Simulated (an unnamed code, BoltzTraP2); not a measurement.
RbTlF2 (invented, alpha-NaFeO2 type), space group R-3m: electronic bands.

Computed with the unnamed code: DFT PBE, scalar-relativistic, plane waves, PAW. Run with cutoff 420 eV, 9×9×9 k-mesh, Gaussian occupations, smearing width 0.01 eV, band mesh 18×18×18. Semilocal functionals usually give gaps that are too small, and light masses that are too light along with them. Spin–orbit coupling is left out, which can shift and split bands of the heavier elements. The structure was built on a prototype and is not known to exist; its stability against other structures was not tested.

The electronic bands at the labelled points (eV, zero at the Fermi level of the run; v1 is the highest filled band, c1 the lowest empty one):

```tsv
point	v4	v3	v2	v1	c1	c2	c3	c4
Γ	-3.19	-3.16	-3.16	-2.68	2.91	4.68	6.92	6.92
halfway	-3.29	-3.10	-3.10	-2.42	2.25	5.21	6.68	6.68
T	-3.32	-3.06	-3.06	-2.20	1.78	5.48	6.52	6.52
halfway	-3.36	-3.14	-3.08	-2.12	3.07	3.94	5.44	6.58
H2	-3.56	-3.13	-3.07	-1.79	3.02	3.36	4.30	6.53
jump to H0	-3.56	-3.13	-3.07	-1.79	3.02	3.36	4.30	6.53
halfway	-3.40	-3.22	-3.08	-1.84	2.43	3.99	4.39	7.03
L	-3.47	-3.04	-3.03	-1.82	2.06	3.79	5.76	6.41
halfway	-3.36	-3.15	-3.08	-2.17	3.31	3.84	5.68	6.22
Γ	-3.19	-3.16	-3.16	-2.68	2.91	4.68	6.92	6.92
halfway	-3.25	-3.25	-3.14	-2.06	3.49	3.50	5.46	5.92
S0	-3.48	-3.19	-3.06	-1.80	3.12	3.24	4.29	6.59
jump to S2	-3.48	-3.19	-3.06	-1.80	3.12	3.24	4.29	6.59
halfway	-3.50	-3.18	-3.07	-1.86	2.49	4.38	4.53	5.82
F	-3.29	-3.23	-3.22	-1.97	2.27	4.39	5.32	5.81
halfway	-3.37	-3.07	-3.07	-2.07	3.12	3.99	5.51	6.29
Γ	-3.19	-3.16	-3.16	-2.68	2.91	4.68	6.92	6.92
```

Describe the result.

The path shows an indirect gap of 3.57 eV (valence top at H2, conduction bottom at T). The least direct gap is 3.88 eV. The 36 valence electrons fill 18 bands exactly, which allows a gap.

Measured cost of this study's runs, whether or not they are used above (RbTlF2, 4 atoms), all on 2 threads of Intel Xeon Platinum 8488C (Sapphire Rapids), shared host:

| program | run | level | k-mesh | cutoff | dense mesh | runs | wall time |
| --- | --- | --- | --- | --- | --- | --- | --- |
| unnamed code | SCF | PBE | 6×6×6 | 420 eV | – | 3 | 1.1 to 5.7 s each |
| unnamed code | cell relaxation | PBE | 9×9×9 | 420 eV | – | 2 | 8.7 to 21 s each |
| unnamed code | SCF | PBE | 9×9×9 | 420 eV | – | 1 | 3.8 s |
| unnamed code | SCF, dense-mesh levels and bands, from a saved state | PBE | 9×9×9 | 420 eV | 18×18×18 | 1 | 17 s |
| unnamed code | SCF and states at listed k-points, from a saved state | PBE | 9×9×9 | 420 eV | – | 3 | 3.3 to 7.7 s each |
| BoltzTraP2 | BoltzTraP2 interpolation and integration | PBE | – | – | 18×18×18 | 1 | 9.9 s |
| unnamed code | relaxation of atoms and states at listed k-points | PBE | 6×6×6 | 420 eV | – | 6 | 2.8 to 8.2 s each |
| unnamed code | DFPT phonons | PBE | 9×9×9 | 420 eV | – | 1 | 3.6 min |
| unnamed code | SCF | r2SCAN | 9×9×9 | 500 eV | – | 1 | 8.2 s |
| unnamed code | SCF, dense-mesh levels and bands, from a saved state | r2SCAN | 9×9×9 | 500 eV | 18×18×18 | 1 | 35 s |
| unnamed code | SCF and states at listed k-points, from a saved state | r2SCAN | 9×9×9 | 500 eV | – | 3 | 6.9 to 16 s each |
| BoltzTraP2 | BoltzTraP2 interpolation and integration | r2SCAN | – | – | 18×18×18 | 1 | 6.4 s |

[Launcher and loader lines and one remark on files are left out of these logs.]

[Logs are printed without paths, hosts, clocks, repeated set-up lines and the standing remarks that a program may print on its own settings, such as how far it seeks lower states.]

[Hosts, paths, dates, database ids (printed as entryN), source tags and the programs' standing remarks are cut or masked in the printed files.]
